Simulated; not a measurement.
# Resistivity from frozen vibrations: W(100) with 4 thermally displaced layers, 2x2, part 2 of 2

Aim: the resistivity of W at 80 K from frozen thermal displacements between perfect leads.

unnamed code; plane-wave DFT, PBE, PAW files; ballistic transport by layer matching (Landauer), zero bias; PAW set soft_1.

So far, open channels per spin nearest the Fermi level: step 2 (with 4 displaced layers) 5.66.

**3. With 8 displaced layers**

Each atom of 8 layers is moved at random, by amounts drawn from a normal law 0.0249 Å wide in each direction from the Debye model (400 K) at 80 K. A fresh draw is used; the growth of the resistance with length is what counts.

System of this step: W(100) with 8 thermally displaced layers, 2x2. The cell holds 72 atoms: 72 W. Its edges and angles: a = 6.330 Å, b = 6.330 Å, c = 28.483 Å, α = 90.0°, β = 90.0°, γ = 90.0°. It derives from W. Regions: lead, 40 atoms (40 W); scattering region, 32 atoms (32 W). The structure is stacked along c, and the current runs across the ab planes.

File input.yaml:

```yaml
crystal:
  lattice:
    - [6.3296, 0.0, 0.0]
    - [0.0, 6.3296, 0.0]
    - [0.0, 0.0, 28.4832]
  atoms:
    - { symbol: W, position: [0.0, 0.0, 0.0277777778] }
    - { symbol: W, position: [0.0, 0.5, 0.0277777778] }
    - { symbol: W, position: [0.5, 0.0, 0.0277777778] }
    - { symbol: W, position: [0.5, 0.5, 0.0277777778] }
    - { symbol: W, position: [0.25, 0.25, 0.0833333333] }
    - { symbol: W, position: [0.25, 0.75, 0.0833333333] }
    - { symbol: W, position: [0.75, 0.25, 0.0833333333] }
    - { symbol: W, position: [0.75, 0.75, 0.0833333333] }
    - { symbol: W, position: [0.0, 0.0, 0.1388888889] }
    - { symbol: W, position: [0.0, 0.5, 0.1388888889] }
    - { symbol: W, position: [0.5, 0.0, 0.1388888889] }
    - { symbol: W, position: [0.5, 0.5, 0.1388888889] }
    - { symbol: W, position: [0.25, 0.25, 0.1944444444] }
    - { symbol: W, position: [0.25, 0.75, 0.1944444444] }
    - { symbol: W, position: [0.75, 0.25, 0.1944444444] }
    - { symbol: W, position: [0.75, 0.75, 0.1944444444] }
    - { symbol: W, position: [0.0, 0.0, 0.25] }
    - { symbol: W, position: [0.0, 0.5, 0.25] }
    - { symbol: W, position: [0.5, 0.0, 0.25] }
    - { symbol: W, position: [0.5, 0.5, 0.25] }
    - { symbol: W, position: [0.2486304526, 0.2521724046, 0.3052227983] }
    - { symbol: W, position: [0.2517292766, 0.7538588033, 0.3050792263] }
    - { symbol: W, position: [0.7548507895, 0.2563889397, 0.3065001768] }
    - { symbol: W, position: [0.7545912266, 0.7543207221, 0.3075292301] }
    - { symbol: W, position: [0.0007321808, 8.21e-06, 0.3616390849] }
    - { symbol: W, position: [0.9964222543, 0.4938814124, 0.3603389813] }
    - { symbol: W, position: [0.5014676847, 0.0018635473, 0.3597661479] }
    - { symbol: W, position: [0.4925802793, 0.4987545886, 0.3609464822] }
    - { symbol: W, position: [0.2498061781, 0.2526447666, 0.417742416] }
    - { symbol: W, position: [0.2509095939, 0.7524136113, 0.4157079023] }
    - { symbol: W, position: [0.7453660499, 0.2509306378, 0.4172485278] }
    - { symbol: W, position: [0.7528609649, 0.752335049, 0.4173531501] }
    - { symbol: W, position: [0.0031902381, 0.9930974375, 0.4715795169] }
    - { symbol: W, position: [0.0017930572, 0.5023505307, 0.4708985023] }
    - { symbol: W, position: [0.5046211603, 0.9982712646, 0.4720187523] }
    - { symbol: W, position: [0.5010786817, 0.5029531145, 0.4709676391] }
    - { symbol: W, position: [0.2538996636, 0.25030449, 0.5271029902] }
    - { symbol: W, position: [0.2489155884, 0.7413891041, 0.5272108378] }
    - { symbol: W, position: [0.7507166152, 0.2472067652, 0.5274906279] }
    - { symbol: W, position: [0.749421844, 0.7501905918, 0.5286712662] }
    - { symbol: W, position: [0.9999019255, 0.9989758818, 0.5838048756] }
    - { symbol: W, position: [0.0081806294, 0.4986497791, 0.5837823089] }
    - { symbol: W, position: [0.4937863618, 0.0053004412, 0.5839105726] }
    - { symbol: W, position: [0.5052504337, 0.4997673379, 0.582420429] }
    - { symbol: W, position: [0.2534906998, 0.2529684714, 0.6381298634] }
    - { symbol: W, position: [0.2441975165, 0.7517693119, 0.6387388485] }
    - { symbol: W, position: [0.7602903715, 0.2475802363, 0.6384261735] }
    - { symbol: W, position: [0.749563655, 0.7434406702, 0.638110562] }
    - { symbol: W, position: [0.0064778057, 0.9994824515, 0.6939118473] }
    - { symbol: W, position: [0.9949894825, 0.5022867564, 0.6950207331] }
    - { symbol: W, position: [0.5010102768, 0.9984667797, 0.6947119193] }
    - { symbol: W, position: [0.5015032332, 0.4973177216, 0.6949892484] }
    - { symbol: W, position: [0.25, 0.25, 0.75] }
    - { symbol: W, position: [0.25, 0.75, 0.75] }
    - { symbol: W, position: [0.75, 0.25, 0.75] }
    - { symbol: W, position: [0.75, 0.75, 0.75] }
    - { symbol: W, position: [0.0, 0.0, 0.8055555556] }
    - { symbol: W, position: [0.0, 0.5, 0.8055555556] }
    - { symbol: W, position: [0.5, 0.0, 0.8055555556] }
    - { symbol: W, position: [0.5, 0.5, 0.8055555556] }
    - { symbol: W, position: [0.25, 0.25, 0.8611111111] }
    - { symbol: W, position: [0.25, 0.75, 0.8611111111] }
    - { symbol: W, position: [0.75, 0.25, 0.8611111111] }
    - { symbol: W, position: [0.75, 0.75, 0.8611111111] }
    - { symbol: W, position: [0.0, 0.0, 0.9166666667] }
    - { symbol: W, position: [0.0, 0.5, 0.9166666667] }
    - { symbol: W, position: [0.5, 0.0, 0.9166666667] }
    - { symbol: W, position: [0.5, 0.5, 0.9166666667] }
    - { symbol: W, position: [0.25, 0.25, 0.9722222222] }
    - { symbol: W, position: [0.25, 0.75, 0.9722222222] }
    - { symbol: W, position: [0.75, 0.25, 0.9722222222] }
    - { symbol: W, position: [0.75, 0.75, 0.9722222222] }
kpoints:
  mp_grid: { grid: [4, 4, 1] }
hamiltonian:
  xc: pbe
  pseudopotentials: { kind: paw, paw: { folder: soft_1 } }
scf:
  occupations: { method: fermi_dirac, width: 0.1 }
output:
  transmission: { leads: [[0, 4]], kmesh: [8, 8], e_range: [-0.05, 0.05], de: 0.05 }
  write_potential: true
  write_density: true
  volumetric_format: npy
```

Launch:

```
$ dft run input.yaml --threads 4 --pin off --max-ram 15360MiB --backend cpu --events-out ev --progress --plain --runs-dir out
```

Numbers of over 12 decimals in the logs are rounded to 6 here.

The log of the run:

```text
[...]
Crystal: 72 atoms, lattice volume = 1141.146 Å³
Basis set: ecut = 420 eV, 22299 PW (Γ)
Bands: 605, of which v1, the nominal top of the filled ones, is band 504 counted from 1 (503 counted from 0)
Symmetry: 1 space group operations
[...]
k-points: 10 of 16 (time reversal used)
[...]
SCF iter   1: F=—  HF=-747799.673164 eV  |F-HF|=—  |Δ(HF+E_count)|=         —  Δρ=6.30e-2  dr2=3.88e1  ethr=3.10e-3  ⟨swp⟩=5.4  Hψ=21816  notcnv=0
[...]
SCF iter   8: F=-747785.987330 eV  HF=-747785.987330 eV  |F-HF|=2.79e-9  |Δ(HF+E_count)|=  5.82e-10  Δρ=4.18e-7  dr2=3.69e-9  ethr=9.92e-12  ⟨swp⟩=6.4  Hψ=12917  notcnv=0
SCF 1 converged in 8 iterations: F = -747785.987330 eV  dr2 = 3.69e-9
[...]
transmission: 123 of 1224 steps passed
transmission: 249 of 1224 steps passed
[...]
transmission: 1224 of 1224 steps passed
SCF converged after 8 iterations
Free energy (F): -747785.987330 eV
[...]
Internal energy: -747784.748103 eV  (E = F + TS)
E sigma→0 (E₀):  -747785.367716 eV
Entropy (-TS):   -1.239228 eV (-17.211 meV/atom)
Fermi energy:    22.430224 eV
[...]
--- Band table (eV; the first three rows and the last of 10) ---
  k-point 0: bands = [... 500 lower, 22.3387, 22.3449, 22.3729, 22.3834, 22.3926, 22.4055, 22.4290, 22.4398, ... 97 higher]
  k-point 1: bands = [... 500 lower, 22.3106, 22.3219, 22.3320, 22.3417, 22.3857, 22.4020, 22.4546, 22.4624, ... 97 higher]
  k-point 2: bands = [... 500 lower, 22.4861, 22.5022, 22.5075, 22.5177, 22.5817, 22.5961, 22.6001, 22.6099, ... 97 higher]
  k-point 9: bands = [... 500 lower, 21.7266, 21.7291, 21.7488, 21.7509, 22.5298, 22.5366, 22.5457, 22.5607, ... 97 higher]
--- Transmission ---
  basis      : 349 plane waves across, 36 finite elements along
  points     : 34, standing for a mesh of 8 x 8
[...]
channels       : 5.031250e0 a spin
[...]
slowest decay  : 0.0388 /Å at (0.5000, 0.5000)
  junction   : crystal 0 to crystal 0, 0.70 to 27.60 Å
    transmission   : 4.738833e0 a spin
[...]
```

Wall time 25 min (4 threads of Arm Neoverse V1, shared host); peak memory 8.1 GiB; 87 min of CPU time.

Numbers from this step:

```yaml
free_energy: -747785.9873 eV
energy_at_zero_smearing: -747785.3677 eV
fermi_energy: 22.43 eV
transmission_per_spin_nearest_the_fermi_level: 4.739
open_channels_per_spin_nearest_the_fermi_level: 5.031
step_of_the_lead_s_potential: 3.2 meV
```

Per spin. The transmission, zone mean by energy, zero at the Fermi level:

| energy (eV) | transmission, zone mean |
| --- | --- |
| -0.0500 | 4.52 |
| 0.0000 | 4.74 |
| 0.0500 | 5.22 |

Over the solved energies the transmission per spin lies between 4.52 and 5.22, out of 5.11 channels of the lead on average (up to 5.66).

**4. With 12 displaced layers**

Each atom of 12 layers is moved at random, by amounts drawn from a normal law 0.0249 Å wide in each direction from the Debye model (400 K) at 80 K. A fresh draw is used; the growth of the resistance with length is what counts.

System of this step: W(100) with 12 thermally displaced layers, 2x2. The cell holds 88 atoms: 88 W. Cell: a = 6.330 Å, b = 6.330 Å, c = 34.813 Å, α = 90.0°, β = 90.0°, γ = 90.0°. It derives from W. Regions: lead, 40 atoms (40 W); scattering region, 48 atoms (48 W). The structure is stacked along c, and the current runs across the ab planes.

File input.yaml:

```yaml
crystal:
  lattice:
    - [6.3296, 0.0, 0.0]
    - [0.0, 6.3296, 0.0]
    - [0.0, 0.0, 34.8128]
  atoms:
    - { symbol: W, position: [0.0, 0.0, 0.0227272727] }
    - { symbol: W, position: [0.0, 0.5, 0.0227272727] }
    - { symbol: W, position: [0.5, 0.0, 0.0227272727] }
    - { symbol: W, position: [0.5, 0.5, 0.0227272727] }
    - { symbol: W, position: [0.25, 0.25, 0.0681818182] }
    - { symbol: W, position: [0.25, 0.75, 0.0681818182] }
    - { symbol: W, position: [0.75, 0.25, 0.0681818182] }
    - { symbol: W, position: [0.75, 0.75, 0.0681818182] }
    - { symbol: W, position: [0.0, 0.0, 0.1136363636] }
    - { symbol: W, position: [0.0, 0.5, 0.1136363636] }
    - { symbol: W, position: [0.5, 0.0, 0.1136363636] }
    - { symbol: W, position: [0.5, 0.5, 0.1136363636] }
    - { symbol: W, position: [0.25, 0.25, 0.1590909091] }
    - { symbol: W, position: [0.25, 0.75, 0.1590909091] }
    - { symbol: W, position: [0.75, 0.25, 0.1590909091] }
    - { symbol: W, position: [0.75, 0.75, 0.1590909091] }
    - { symbol: W, position: [0.0, 0.0, 0.2045454545] }
    - { symbol: W, position: [0.0, 0.5, 0.2045454545] }
    - { symbol: W, position: [0.5, 0.0, 0.2045454545] }
    - { symbol: W, position: [0.5, 0.5, 0.2045454545] }
    - { symbol: W, position: [0.2416667614, 0.2449220096, 0.2497823178] }
    - { symbol: W, position: [0.2495725785, 0.7454134511, 0.2502354487] }
    - { symbol: W, position: [0.7541584553, 0.2517768651, 0.2501608202] }
    - { symbol: W, position: [0.7532627631, 0.7515932799, 0.2491817619] }
    - { symbol: W, position: [0.9992020212, 0.005087059, 0.2946398159] }
    - { symbol: W, position: [0.0002454124, 0.4984670848, 0.2948113409] }
    - { symbol: W, position: [0.496015184, 0.000397963, 0.2956804163] }
    - { symbol: W, position: [0.5012173494, 0.4943034507, 0.2952477334] }
    - { symbol: W, position: [0.2513619277, 0.2537298562, 0.3413907781] }
    - { symbol: W, position: [0.2532760854, 0.7543220627, 0.341499229] }
    - { symbol: W, position: [0.7467885861, 0.250228646, 0.3403983019] }
    - { symbol: W, position: [0.7406184145, 0.7433783014, 0.342405289] }
    - { symbol: W, position: [0.9955985242, 0.9911674529, 0.3859447348] }
    - { symbol: W, position: [0.0059890402, 0.4998228935, 0.386655928] }
    - { symbol: W, position: [0.4989351124, 0.9996721274, 0.3872708791] }
    - { symbol: W, position: [0.5031357319, 0.4996602204, 0.3870022635] }
    - { symbol: W, position: [0.2542327569, 0.2491366169, 0.4320115588] }
    - { symbol: W, position: [0.2510010984, 0.7473673126, 0.4326425048] }
    - { symbol: W, position: [0.7493419164, 0.2475596613, 0.4306178848] }
    - { symbol: W, position: [0.7450150729, 0.7560092562, 0.4310016058] }
    - { symbol: W, position: [0.0016921888, 0.998553664, 0.4776389683] }
    - { symbol: W, position: [0.0023726907, 0.4969419021, 0.4770636776] }
    - { symbol: W, position: [0.5003914038, 0.0004512496, 0.477252307] }
    - { symbol: W, position: [0.4987659144, 0.5024794957, 0.4782161082] }
    - { symbol: W, position: [0.2521292664, 0.2470842928, 0.5230108729] }
    - { symbol: W, position: [0.2502407138, 0.7518185409, 0.5240486506] }
    - { symbol: W, position: [0.7491571519, 0.2499546891, 0.5220922213] }
    - { symbol: W, position: [0.7488617152, 0.7477578879, 0.52387316] }
    - { symbol: W, position: [0.0011974777, 0.9977469852, 0.5695638099] }
    - { symbol: W, position: [0.9947679208, 0.5033928556, 0.568909708] }
    - { symbol: W, position: [0.5022610046, 0.9989712165, 0.5680891384] }
    - { symbol: W, position: [0.4986469953, 0.5030966627, 0.5665137159] }
    - { symbol: W, position: [0.2479860112, 0.2505985693, 0.6132201011] }
    - { symbol: W, position: [0.2428397781, 0.7490433998, 0.6130954717] }
    - { symbol: W, position: [0.7531525751, 0.2555049352, 0.6136860576] }
    - { symbol: W, position: [0.7423806979, 0.7492271232, 0.6129744528] }
    - { symbol: W, position: [0.0026867333, 0.0066633317, 0.6593182677] }
    - { symbol: W, position: [0.0080176655, 0.5059664436, 0.6595898018] }
    - { symbol: W, position: [0.4966111366, 0.0008228936, 0.6581317084] }
    - { symbol: W, position: [0.5045340397, 0.500940464, 0.6601644797] }
    - { symbol: W, position: [0.2516554659, 0.2428922235, 0.7051096309] }
    - { symbol: W, position: [0.2542328247, 0.7571272242, 0.7039539677] }
    - { symbol: W, position: [0.7469443731, 0.250834793, 0.703894718] }
    - { symbol: W, position: [0.7451477088, 0.7462473418, 0.7065006043] }
    - { symbol: W, position: [0.9980326205, 0.9964898898, 0.7497623494] }
    - { symbol: W, position: [0.0004434576, 0.5055045646, 0.7507521239] }
    - { symbol: W, position: [0.5035146, 0.0005797444, 0.7501855638] }
    - { symbol: W, position: [0.4978876976, 0.4944680924, 0.7515323195] }
    - { symbol: W, position: [0.25, 0.25, 0.7954545455] }
    - { symbol: W, position: [0.25, 0.75, 0.7954545455] }
    - { symbol: W, position: [0.75, 0.25, 0.7954545455] }
    - { symbol: W, position: [0.75, 0.75, 0.7954545455] }
    - { symbol: W, position: [0.0, 0.0, 0.8409090909] }
    - { symbol: W, position: [0.0, 0.5, 0.8409090909] }
    - { symbol: W, position: [0.5, 0.0, 0.8409090909] }
    - { symbol: W, position: [0.5, 0.5, 0.8409090909] }
    - { symbol: W, position: [0.25, 0.25, 0.8863636364] }
    - { symbol: W, position: [0.25, 0.75, 0.8863636364] }
    - { symbol: W, position: [0.75, 0.25, 0.8863636364] }
    - { symbol: W, position: [0.75, 0.75, 0.8863636364] }
    - { symbol: W, position: [0.0, 0.0, 0.9318181818] }
    - { symbol: W, position: [0.0, 0.5, 0.9318181818] }
    - { symbol: W, position: [0.5, 0.0, 0.9318181818] }
    - { symbol: W, position: [0.5, 0.5, 0.9318181818] }
    - { symbol: W, position: [0.25, 0.25, 0.9772727273] }
    - { symbol: W, position: [0.25, 0.75, 0.9772727273] }
    - { symbol: W, position: [0.75, 0.25, 0.9772727273] }
    - { symbol: W, position: [0.75, 0.75, 0.9772727273] }
kpoints:
  mp_grid: { grid: [4, 4, 1] }
hamiltonian:
  xc: pbe
  pseudopotentials: { kind: paw, paw: { folder: soft_1 } }
scf:
  occupations: { method: fermi_dirac, width: 0.1 }
output:
  transmission: { leads: [[0, 4]], kmesh: [8, 8], e_range: [-0.05, 0.05], de: 0.05 }
  write_potential: true
  write_density: true
  volumetric_format: npy
```

The log of the run:

```text
[...]
Crystal: 88 atoms, lattice volume = 1394.734 Å³
Basis set: ecut = 420 eV, 27305 PW (Γ)
Bands: 740, of which v1, the nominal top of the filled ones, is band 616 counted from 1 (615 counted from 0)
Symmetry: 1 space group operations
[...]
k-points: 10 of 16 (time reversal used)
[...]
SCF iter   1: F=—  HF=-913977.075992 eV  |F-HF|=—  |Δ(HF+E_count)|=         —  Δρ=6.29e-2  dr2=4.76e1  ethr=3.10e-3  ⟨swp⟩=5.2  Hψ=26890  notcnv=0
[...]
SCF iter   8: F=-913960.322100 eV  HF=-913960.322100 eV  |F-HF|=1.07e-8  |Δ(HF+E_count)|=   5.36e-9  Δρ=3.42e-7  dr2=1.14e-8  ethr=8.12e-12  ⟨swp⟩=6.2  Hψ=15474  notcnv=0
SCF 1 converged in 8 iterations: F = -913960.322100 eV  dr2 = 1.14e-8
[...]
transmission: 182 of 1802 steps passed
transmission: 362 of 1802 steps passed
[...]
transmission: 1802 of 1802 steps passed
SCF converged after 8 iterations
Free energy (F): -913960.322100 eV
[...]
Internal energy: -913958.839394 eV  (E = F + TS)
E sigma→0 (E₀):  -913959.580747 eV
Entropy (-TS):   -1.482706 eV (-16.849 meV/atom)
Fermi energy:    22.429599 eV
[...]
--- Band table (eV; the first three rows and the last of 10) ---
  k-point 0: bands = [... 612 lower, 22.2242, 22.2299, 22.2336, 22.2378, 22.2518, 22.2714, 22.4418, 22.4899, ... 120 higher]
  k-point 1: bands = [... 612 lower, 22.3684, 22.3707, 22.3729, 22.3765, 22.3946, 22.4048, 22.4570, 22.4718, ... 120 higher]
  k-point 2: bands = [... 612 lower, 22.4420, 22.4671, 22.4760, 22.4920, 22.5125, 22.5259, 22.5344, 22.5509, ... 120 higher]
  k-point 9: bands = [... 612 lower, 21.7230, 21.7292, 21.7462, 21.7534, 22.5262, 22.5386, 22.5538, 22.5570, ... 120 higher]
--- Transmission ---
  basis      : 349 plane waves across, 53 finite elements along
  points     : 34, standing for a mesh of 8 x 8
[...]
channels       : 5.031250e0 a spin
[...]
slowest decay  : 0.0388 /Å at (0.5000, 0.5000)
  junction   : crystal 0 to crystal 0, 0.70 to 33.93 Å
    transmission   : 4.577265e0 a spin
[...]
```

Elapsed: 32 min, on 4 threads; peak memory 8.3 GiB.

Numbers from this step:

- free energy: -913960.3221 eV
- energy at zero smearing: -913959.5807 eV
- transmission per spin nearest the Fermi level: 4.577
- step of the lead's potential: 2.5 meV

Per spin. Transmission, zone mean against energy, zero at the Fermi level:

| energy (eV) | transmission, zone mean |
| --- | --- |
| -0.0500 | 4.38 |
| 0.0000 | 4.58 |
| 0.0500 | 5.04 |

Over the solved energies the transmission per spin lies between 4.38 and 5.04, out of 5.11 channels of the lead on average (up to 5.66).

**5. Resistance against length**

This step: plane-wave DFT, PBE, PAW files; ballistic transport by layer matching (Landauer), zero bias; resistivity from the slope of the area resistance; PAW set soft_1.

Numbers from this step:

```yaml
resistivity: 5.663 µΩ cm
intercept: -0.01054 fΩ m²
scatter_about_the_fit: 5.27e-4 fΩ m²
```

Resistance, by row:

| run | length (Å) | T | channels N | RA (fΩ m²) |
| --- | --- | --- | --- | --- |
| n4 | 6.33 | 5.344 | 5.49 | 0.02567 |
| n8 | 12.66 | 4.826 | 5.115 | 0.0604 |
| n12 | 18.99 | 4.665 | 5.115 | 0.09736 |

The area resistance by length of the displaced region:

| length of the displaced region (Å) | area resistance (fΩ m²) |
| --- | --- |
| 6.33 | 0.0257 |
| 12.66 | 0.0604 |
| 18.99 | 0.0974 |

The area resistance goes from 0.026 to 0.097 fΩ m² between 6.3 and 19.0 Å, a slope of 5.7 µΩ cm.

By hand from the end points: (0.09736 − 0.02567) fΩ m² / (18.99 − 6.33) Å = 5.7 µΩ cm, since 1 fΩ m² per Å is 1000 µΩ cm.

**6. Summary of results**

| Item | Value |
| --- | --- |
| resistivity from the slope | 5.66 µΩ cm |
| area resistance over 6.33 Å | 0.0257 fΩ m² |
| area resistance over 12.7 Å | 0.0604 fΩ m² |
| area resistance over 19.0 Å | 0.0974 fΩ m² |

What this shows: The slope gives 5.7 µΩ cm. The points scatter by 5.3e-4 fΩ m² about the line, with one random draw a length in a 2x2 cell, so the slope is a rough value. The mean square of the displacements drawn is 0.78, 0.91 and 1.0 of the nominal one at the three lengths; with each resistance scaled back by that, the slope is 4.9 µΩ cm, the value used below. The lead's own channel count moves between the runs (5.49, 5.11 and 5.11), which shifts RA and the slope too. Read with a model of isotropic scattering on a spherical Fermi surface and the lead's 1.1×10¹⁵ S/m², this slope means a mean free path near 172 Å; over these lengths the model's slope is 1.19 times its bulk resistivity, which would be 4.1 µΩ cm. This far under the Debye temperature the model doesn't describe a real metal: frozen displacements count zero-point motion as scattering and turn electrons through all angles, while in the metal the short-wave phonons freeze out. The measured value is 0.606 µΩ cm (CRC Handbook of Chemistry and Physics, 84th ed., 2003, Electrical Resistivity of Pure Metals); the scaled slope is 8.1 times that and the corrected value 6.8: clearly high. Spin-orbit coupling is left out, which matters for W.

[Logs are printed without paths, hosts, clocks, repeated set-up lines and the standing remarks that a program may print on its own settings, such as how far it seeks lower states.]

[Hosts, paths, dates, database ids (printed as entryN), source tags and the programs' standing remarks are cut or masked in the printed files.]
